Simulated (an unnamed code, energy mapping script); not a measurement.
# Gd2CCl2 monolayer: energy mapping under PBE+U (1.2 eV), part 2 of 2

How strongly do the moments of Gd2CCl2 monolayer couple under PBE+U (1.2 eV)? The plan is to run several orders and fit a Heisenberg model.

PBE with U = 1.2 eV on Gd f, ortho-atomic projectors; plane waves, U on orthogonalised atomic orbitals unless named otherwise, collinear spin, no spin–orbit coupling.

So far. Step 7 (Order 4: compensated +−−+, cell B of 10 atoms): The run ends antiferromagnetic, 4.87 meV a magnetic atom above the parallel order of its cell. Step 8 (Run 5 (compensated +−+−; cell B, 10 atoms)): The run ends antiferromagnetic, 1.74 meV a magnetic atom above the parallel order of its cell.

**9. Order 6: uncompensated +++−, cell B of 10 atoms**

This order reverses 1.5 of the 3 neighbours at 3.50 Å, 2 of the 6 neighbours at 3.76 Å and 1.5 of the 3 neighbours at 5.14 Å, counted for an average magnetic atom.

Input file input.yaml:

```yaml
crystal:
  lattice:
    - [3.763299768, 0.0, 0.0]
    - [-3.763299768, 6.518226402, 0.0]
    - [0.0, 0.0, 21.324488]
  atoms:
    - { symbol: Gd, position: [0.666666667, 0.166666666, 0.435569], spin: 7.0 }
    - { symbol: Gd, position: [0.666666667, 0.666666667, 0.435569], spin: 7.0 }
    - { symbol: Gd, position: [0.333333333, 0.333333334, 0.564431], spin: 7.0 }
    - { symbol: Gd, position: [0.333333333, 0.833333333, 0.564431], spin: -7.0 }
    - { symbol: C, position: [0.0, 0.0, 0.5] }
    - { symbol: C, position: [0.0, 0.5, 0.5] }
    - { symbol: Cl, position: [0.333333333, 0.333333334, 0.351708] }
    - { symbol: Cl, position: [0.333333333, 0.833333333, 0.351708] }
    - { symbol: Cl, position: [0.666666667, 0.166666666, 0.648292] }
    - { symbol: Cl, position: [0.666666667, 0.666666667, 0.648292] }
magnetization:
  spin_polarized: true
kpoints:
  mp_grid: { grid: [8, 4, 1] }
hamiltonian:
  xc: pbe
  hubbard:
    sites:
      - { species: Gd, l: f, u_eff: 1.2 }
      - { site: 0, l: f, u_eff: 1.2, starting_ns: [{ spin: up, occupation_matrix: gd1_major }, { spin: down, occupation_matrix: gd1_minor }] }
      - { site: 1, l: f, u_eff: 1.2, starting_ns: [{ spin: up, occupation_matrix: gd1_major }, { spin: down, occupation_matrix: gd1_minor }] }
      - { site: 2, l: f, u_eff: 1.2, starting_ns: [{ spin: up, occupation_matrix: gd2_major }, { spin: down, occupation_matrix: gd2_minor }] }
      - { site: 3, l: f, u_eff: 1.2, starting_ns: [{ spin: up, occupation_matrix: gd2_minor }, { spin: down, occupation_matrix: gd2_major }] }
    projectors: ortho-atomic
    occupation_matrices:
      gd1_major:
        matrix:
          - [0.999, 0.0, 0.0, 0.0, 0.0, 0.0, 0.0]
          - [0.0, 0.999, 0.0, 0.0, 0.0, 0.0, 0.0]
          - [0.0, 0.0, 0.999, 0.0, 0.0, 0.0, 0.0]
          - [0.0, 0.0, 0.0, 0.998, 0.0, 0.0, 0.0]
          - [0.0, 0.0, 0.0, 0.0, 0.998, 0.0, 0.0]
          - [0.0, 0.0, 0.0, 0.0, 0.0, 0.999, 0.0]
          - [0.0, 0.0, 0.0, 0.0, 0.0, 0.0, 0.999]
      gd1_minor:
        matrix:
          - [0.009, 0.0, 0.0, 0.0, 0.0, 0.0, -0.009]
          - [0.0, 0.013, 0.0, 0.0, 0.007, 0.0, 0.0]
          - [0.0, 0.0, 0.013, 0.007, 0.0, 0.0, 0.0]
          - [0.0, 0.0, 0.007, 0.02, 0.0, 0.0, 0.0]
          - [0.0, 0.007, 0.0, 0.0, 0.02, 0.0, 0.0]
          - [0.0, 0.0, 0.0, 0.0, 0.0, 0.012, 0.0]
          - [-0.009, 0.0, 0.0, 0.0, 0.0, 0.0, 0.011]
      gd2_major:
        matrix:
          - [0.999, 0.0, 0.0, 0.0, 0.0, 0.0, 0.0]
          - [0.0, 0.999, 0.0, 0.0, 0.0, 0.0, 0.0]
          - [0.0, 0.0, 0.999, 0.0, 0.0, 0.0, 0.0]
          - [0.0, 0.0, 0.0, 0.998, 0.0, 0.0, 0.0]
          - [0.0, 0.0, 0.0, 0.0, 0.998, 0.0, 0.0]
          - [0.0, 0.0, 0.0, 0.0, 0.0, 0.999, 0.0]
          - [0.0, 0.0, 0.0, 0.0, 0.0, 0.0, 0.999]
      gd2_minor:
        matrix:
          - [0.009, 0.0, 0.0, 0.0, 0.0, 0.0, -0.009]
          - [0.0, 0.013, 0.0, 0.0, 0.007, 0.0, 0.0]
          - [0.0, 0.0, 0.013, 0.007, 0.0, 0.0, 0.0]
          - [0.0, 0.0, 0.007, 0.02, 0.0, 0.0, 0.0]
          - [0.0, 0.007, 0.0, 0.0, 0.02, 0.0, 0.0]
          - [0.0, 0.0, 0.0, 0.0, 0.0, 0.012, 0.0]
          - [-0.009, 0.0, 0.0, 0.0, 0.0, 0.0, 0.011]
scf:
  occupations: { method: fermi_dirac, width: 0.05 }
output:
  eigenvalues: true
```

Run with:

```
$ dft run input.yaml --threads 4 --pin off --max-ram 8192MiB --backend cpu --events-out ev --progress --plain --runs-dir out
```

Elapsed: 41 s, on 4 threads of Arm Neoverse V1, shared host; peak memory 1.8 GiB; 2.6 min of CPU time.

The run ends ferrimagnetic, 2.89 meV a magnetic atom above the parallel order of its cell.

**10. From energies to couplings**

Each energy difference is a sum of couplings weighted by the pairs that the order reverses. A few near shells are fitted to the differences by least squares. Energies are those extrapolated to zero occupation width, not the free energies F.

The orders that converged (zero: parallel moments in the same cell):

```
                       order  atoms  energy (meV a magnetic atom)  moments (μB)  moments kept as typed  opposed neighbours at 3.50, 3.76, 5.14 Å
          parallel in cell A      5                          0.00          6.90                    yes                                   0, 0, 0
    compensated +− in cell A      5                          4.68          6.91                    yes                                   3, 0, 3
          parallel in cell B     10                          0.00          6.91                    yes                                   0, 0, 0
  compensated +−−+ in cell B     10                          4.87          6.90                    yes                                   2, 4, 0
  compensated +−+− in cell B     10                          1.74          6.91                    yes                                   1, 4, 3
uncompensated +++− in cell B     10                          2.89  6.90 to 6.91                    yes                               1.5, 2, 1.5
```

The Heisenberg fit (each pair counts twice, positive J is ferromagnetic):

```
 pair  distance (Å)  neighbours  J (meV)
Gd–Gd          3.50           3    0.979
Gd–Gd          3.76           6    0.121
Gd–Gd          5.14           3   -0.196
```

These orders cannot tell some unfitted shells from fitted ones: the value at 3.50 Å holds J(3.50) + 2 J(6.37) and the value at 3.76 Å holds J(3.76) + J(6.52); other unfitted shells add to the values wholly or in part.

Limits of this fit: couplings between layers, chains or clusters are absent from the fit or under 2 % of the largest, so temperatures below mark short-range order.

In mean field these couplings order at 23.8 K.

**11. Ordering temperature by Monte Carlo**

Mean field ignores fluctuations and overstates the ordering temperature, so the model is also sampled. The heat capacity peaks where order sets in.

Classical unit spins with these couplings on 22×22×1 copies of a cell that holds the lowest order (968 spins), heat-bath sweeps, cooled from random directions, 1149 sweeps to settle and 3449 measured at each temperature, averaged over 4 runs.

```
T (K)  heat capacity (k_B a spin)
 2.86                        1.03
 4.88                        1.10
 7.93                        1.24
 9.95                        1.55
 12.0                        1.34
 15.0                        0.99
 17.1                        0.81
 19.1                        0.68
 21.1                        0.58
 24.2                        0.42
 26.2                        0.38
```

The smoothed heat capacity has a broad peak at 10.1 K. An isotropic layer has no long-range order above 0 K, so no order parameter is shown.

**12. Results**

* lowest order tried: parallel
* largest fitted value (a combination of shells), Gd–Gd at 3.50 Å: 0.979 meV
* ordering temperature, mean field: 23.8 K
* heat-capacity peak, Monte Carlo: 10.1 K

Of the orders tried, Gd2CCl2 monolayer prefers parallel moments under PBE+U (1.2 eV). The largest fitted value is 0.98 meV, at 3.50 Å. It is a combination of shells that these orders cannot split, so neither its size nor its sign can be laid on that pair alone. The orders also reverse pairs at 6.37 and 6.52 Å, which are not fitted, so the fitted values hold their part too. The 4 differences hold only 3 independent equations for a pair model, so the fit of 3 couplings has none to spare and its small miss tests the pair form alone. Moments change by under 0.1 % against the parallel run of the same cell, so their size stays put. The fitted couplings above 2 % of the largest link the moments within layers only, where isotropic couplings give no order above 0 K. The peak at 10.1 K marks where short-range order sets in on this finite lattice; real ordering needs anisotropy.

[Logs and program files are shortened in this print: banners, set-up blocks, solver, clock and traceback lines can be left out without a mark of their own.]

[Logs are printed without paths, hosts, clocks, repeated set-up lines and the standing remarks that a program may print on its own settings, such as how far it seeks lower states.]

[Hosts, paths, dates, database ids (printed as entryN), source tags and the programs' standing remarks are cut or masked in the printed files.]

[Where a cell is said to come from a database of computed structures, the database is the Materials Project.]
